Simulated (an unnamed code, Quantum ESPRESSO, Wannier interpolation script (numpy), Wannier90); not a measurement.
# Berry curvature and Hall response of free-standing triangular Co monolayer, spacing 3.0 A, part 2 of 3

How large a transverse current does the Berry curvature of free-standing triangular Co monolayer, spacing 3.0 A drive, and how does it follow the filling?

Quantum ESPRESSO and Wannier90; PBE, plane waves, spinors with spin–orbit coupling; Wannier interpolation.

So far. Step 2 (The state with spin–orbit coupling): The run ends ferromagnetic, in the typed pattern.

## 7. Check of the interpolation

Level of this step: PBE plane-wave DFT on spinors with spin-orbit coupling, PseudoDojo norm-conserving fully relativistic potentials; Wannier interpolation (Wannier90).

Before any sum the model is held against the path.

Input file w.win:

```
(the same file with)
geninterp = true
```

Command:

```
OMP_NUM_THREADS=1 postw90.x w > geninterp.out
```

Log:

```text
[excerpt: banners, tables of k-points and intermediate centres left out]
                                    SYSTEM
                                    ------
                              Lattice Vectors (Ang)
                    a_1     3.000000   0.000000   0.000000
                    a_2    -1.500000   2.598076   0.000000
                    a_3     0.000000   0.000000  14.000000
                   Unit Cell Volume:     109.11919  (Ang^3)
                        Reciprocal-Space Vectors (Ang^-1)
                    b_1     2.094395   1.209200  -0.000000
                    b_2     0.000000   2.418399   0.000000
                    b_3     0.000000  -0.000000   0.448799
 *----------------------------------------------------------------------------*
 |   Site       Fractional Coordinate          Cartesian Coordinate (Ang)     |
 +----------------------------------------------------------------------------+
 | co   1   0.00000   0.00000   0.50000   |    0.00000   0.00000   7.00000    |
 *----------------------------------------------------------------------------*
 *-------------------------------- POSTW90 -----------------------------------*
 |  Number of Wannier Functions               :                18             |
 |  Number of electrons per state             :                 1             |
 |  Scissor shift applied to conduction bands :             0.000             |
 |  Number of valence bands                   :       not defined             |
 |  Fermi energy (eV)                         :             0.000             |
 |  Output verbosity (1=low, 5=high)          :                 1             |
 |  Timing Level (1=low, 5=high)              :                 1             |
 |  Optimisation (0=memory, 3=speed)          :                 3             |
[... cut ...]
 *----------------------------------------------------------------------------*
 *----------------------------------------------------------------------------*
 *------------------------Generic Band Interpolation--------------------------*
 |  Compute Properties at given k-points      :                 T             |
 |  Calculate band gradients                  :                 F             |
 |  Write data into a single file             :                 T             |
 *----------------------------------------------------------------------------*
 *---------------------------------- K-MESH ----------------------------------*
 +----------------------------------------------------------------------------+
 |                    Distance to Nearest-Neighbour Shells                    |
 |                    ------------------------------------                    |
 |          Shell             Distance (Ang^-1)          Multiplicity         |
 |          -----             -----------------          ------------         |
 +----------------------------------------------------------------------------+
 | The b-vectors are chosen automatically                                     |
 | The following shells are used:                       1,  2                 |
 +----------------------------------------------------------------------------+
 |                        Shell   # Nearest-Neighbours                        |
 |                        -----   --------------------                        |
 |                          1               2                                 |
 |                          2               6                                 |
 +----------------------------------------------------------------------------+
 | Completeness relation is fully satisfied [Eq. (B1), PRB 56, 12847 (1997)]  |
 +----------------------------------------------------------------------------+
 |                  b_k Vectors (Ang^-1) and Weights (Ang^2)                  |
 |                  ----------------------------------------                  |
 |            No.         b_k(x)      b_k(y)      b_k(z)        w_b           |
 |            ---        --------------------------------     --------        |
 +----------------------------------------------------------------------------+
 |                           b_k Directions (Ang^-1)                          |
 |                           -----------------------                          |
 |            No.           x           y           z                         |
 |            ---        --------------------------------                     |
 +----------------------------------------------------------------------------+
 Reading restart information from file w.chk :
 written on   at 20:47:14 ... done
 *---------------------------------------------------------------------------*
 |                      Generic Band Interpolation routines                  |
 *---------------------------------------------------------------------------*
 |                                All done.                                  |
 *---------------------------------------------------------------------------*
 All done: postw90 exiting
```

Hardware: 1 MPI rank of Arm Neoverse V1, shared host.

Wannier model against the run's bands. Electronic bands along the path, in eV, zero at the Fermi level; # counts the bands kept:

| point | #6 | #7 | #8 | #9 | #10 | #11 | #12 | #13 |
| --- | --- | --- | --- | --- | --- | --- | --- | --- |
| Γ | -2.02 | -1.94 | -0.37 | -0.25 | -0.11 | 0.29 | 0.37 | 1.11 |
| halfway | -2.02 | -1.86 | -0.43 | -0.36 | -0.12 | 0.26 | 0.26 | 3.27 |
| M | -1.32 | -0.63 | 0.11 | 0.17 | 0.72 | 1.71 | 1.72 | 3.08 |
| halfway | -1.02 | -0.54 | 0.01 | 0.06 | 0.13 | 2.41 | 2.82 | 3.44 |
| K | -0.59 | -0.48 | -0.35 | -0.27 | 0.14 | 4.46 | 4.70 | 4.76 |
| halfway | -2.08 | -1.35 | -0.53 | -0.40 | -0.07 | 0.18 | 0.48 | 4.39 |
| Γ | -2.02 | -1.94 | -0.37 | -0.25 | -0.11 | 0.29 | 0.37 | 1.11 |

The same for DFT:

| point | #6 | #7 | #8 | #9 | #10 | #11 | #12 | #13 |
| --- | --- | --- | --- | --- | --- | --- | --- | --- |
| Γ | -2.02 | -1.94 | -0.37 | -0.25 | -0.11 | 0.29 | 0.37 | 1.11 |
| M | -1.32 | -0.64 | 0.12 | 0.17 | 0.73 | 1.56 | 1.62 | 2.93 |
| K | -0.55 | -0.45 | -0.34 | -0.27 | 0.14 | 4.26 | 4.30 | 4.35 |
| Γ | -2.02 | -1.94 | -0.37 | -0.25 | -0.11 | 0.29 | 0.37 | 1.11 |

This step gave:

```
miss along the path near the Fermi energy, r.m.s.  : 0.0262 eV
miss along the path near the Fermi energy, largest : 0.2474 eV
```

## 8. Hall conductivity by postw90

postw90 sums the same curvature point by point at zero temperature, here on a coarse mesh as a check of size and sign.

Input file w.win:

```
(the same file with)
berry = true
berry_task = ahc
berry_kmesh = 60 60 1
berry_curv_adpt_kmesh = 5
berry_curv_adpt_kmesh_thresh = 200
fermi_energy_min = -3.0295
fermi_energy_max = -1.0295
fermi_energy_step = 0.1
```

Command:

```
OMP_NUM_THREADS=1 mpirun -n 2 postw90.x w > ahc.out
```

Log:

```text
[excerpt: banners, tables of k-points and intermediate centres left out]
                                    SYSTEM
                                    ------
                              Lattice Vectors (Ang)
                    a_1     3.000000   0.000000   0.000000
                    a_2    -1.500000   2.598076   0.000000
                    a_3     0.000000   0.000000  14.000000
                   Unit Cell Volume:     109.11919  (Ang^3)
                        Reciprocal-Space Vectors (Ang^-1)
                    b_1     2.094395   1.209200  -0.000000
                    b_2     0.000000   2.418399   0.000000
                    b_3     0.000000  -0.000000   0.448799
 *----------------------------------------------------------------------------*
 |   Site       Fractional Coordinate          Cartesian Coordinate (Ang)     |
 +----------------------------------------------------------------------------+
 | co   1   0.00000   0.00000   0.50000   |    0.00000   0.00000   7.00000    |
 *----------------------------------------------------------------------------*
 *-------------------------------- POSTW90 -----------------------------------*
 |  Number of Wannier Functions               :                18             |
 |  Number of electrons per state             :                 1             |
 |  Scissor shift applied to conduction bands :             0.000             |
 |  Number of valence bands                   :       not defined             |
 |  Fermi energy     :      21 steps from   -3.030 to   -1.030 eV             |
 |  Output verbosity (1=low, 5=high)          :                 1             |
 |  Timing Level (1=low, 5=high)              :                 1             |
 |  Optimisation (0=memory, 3=speed)          :                 3             |
[... cut ...]
 ==========     9.6026    26.4517  -228.8541
 Fermi energy (ev):   -2.0295
  Points triggering refinement:    0( 0.00%)
 AHC (S/cm)       x          y          z
 ==========     9.0231    26.5763   -67.2904
 Fermi energy (ev):   -1.9295
  Points triggering refinement:   24( 0.67%)
 AHC (S/cm)       x          y          z
 ==========     4.5770    22.3538   118.0708
 Fermi energy (ev):   -1.8295
  Points triggering refinement:    0( 0.00%)
 AHC (S/cm)       x          y          z
 ==========    -6.3280     2.1393   164.0388
 Fermi energy (ev):   -1.7295
  Points triggering refinement:    0( 0.00%)
 AHC (S/cm)       x          y          z
 ==========    -3.2213     8.2555   257.1174
 Fermi energy (ev):   -1.6295
  Points triggering refinement:    0( 0.00%)
 AHC (S/cm)       x          y          z
 ==========    -3.9507     8.2529    58.6303
 Fermi energy (ev):   -1.5295
  Points triggering refinement:    0( 0.00%)
 AHC (S/cm)       x          y          z
 ==========    -3.0062     9.1850   180.0101
 Fermi energy (ev):   -1.4295
  Points triggering refinement:    0( 0.00%)
 AHC (S/cm)       x          y          z
 ==========    -7.6208     3.7452   191.3478
 Fermi energy (ev):   -1.3295
  Points triggering refinement:    6( 0.17%)
 AHC (S/cm)       x          y          z
 ==========   -26.5875   -19.2929   490.5093
 Fermi energy (ev):   -1.2295
  Points triggering refinement:    0( 0.00%)
 AHC (S/cm)       x          y          z
 ==========   -28.3117   -21.7020   176.6079
 Fermi energy (ev):   -1.1295
  Points triggering refinement:    0( 0.00%)
 AHC (S/cm)       x          y          z
 ==========   -25.4523   -17.8921    94.3374
 Fermi energy (ev):   -1.0295
  Points triggering refinement:    0( 0.00%)
 AHC (S/cm)       x          y          z
 ==========   -23.4576   -15.5195    65.0541
 All done: postw90 exiting
```

T = 0 K, mesh [60, 60, 1]. The anomalous Hall conductivity, xy by shift of the Fermi energy, zero at the Fermi energy typed for the model:

| shift of the Fermi energy (eV) | anomalous Hall conductivity, xy (e²/h) |
| --- | --- |
| -1.000 | -0.37 |
| -0.900 | -0.491 |
| -0.800 | -0.862 |
| -0.700 | -2.41 |
| -0.600 | -0.718 |
| -0.500 | 0.218 |
| -0.400 | -0.476 |
| -0.300 | -2.53 |
| -0.200 | -1.16 |
| -0.100 | -0.827 |
| 0.000 | -0.243 |
| 0.100 | 0.427 |
| 0.200 | 0.593 |
| 0.300 | 0.929 |
| 0.400 | 0.212 |
| 0.500 | 0.65 |
| 0.600 | 0.691 |
| 0.700 | 1.77 |
| 0.800 | 0.638 |
| 0.900 | 0.341 |
| 1.000 | 0.235 |

The scan is centred on the Fermi energy typed for the model. At zero temperature and on this coarse mesh it is a rough check: at zero shift it gives -0.243 against -0.561 from the script's dense sum.

(Continued in part 3 of 3.)

[Logs and program files are shortened in this print: banners, set-up blocks, solver, clock and traceback lines can be left out without a mark of their own.]

[Logs are printed without paths, hosts, clocks, repeated set-up lines and the standing remarks that a program may print on its own settings, such as how far it seeks lower states.]

[Hosts, paths, dates, database ids (printed as entryN), source tags and the programs' standing remarks are cut or masked in the printed files.]

[Where a cell is said to come from a database of computed structures, the database is the Materials Project.]

[Lattice constants of own cells that a recipe calls measured were typed without a cited source.]

[This study's Quantum ESPRESSO runs used version 7.5.]
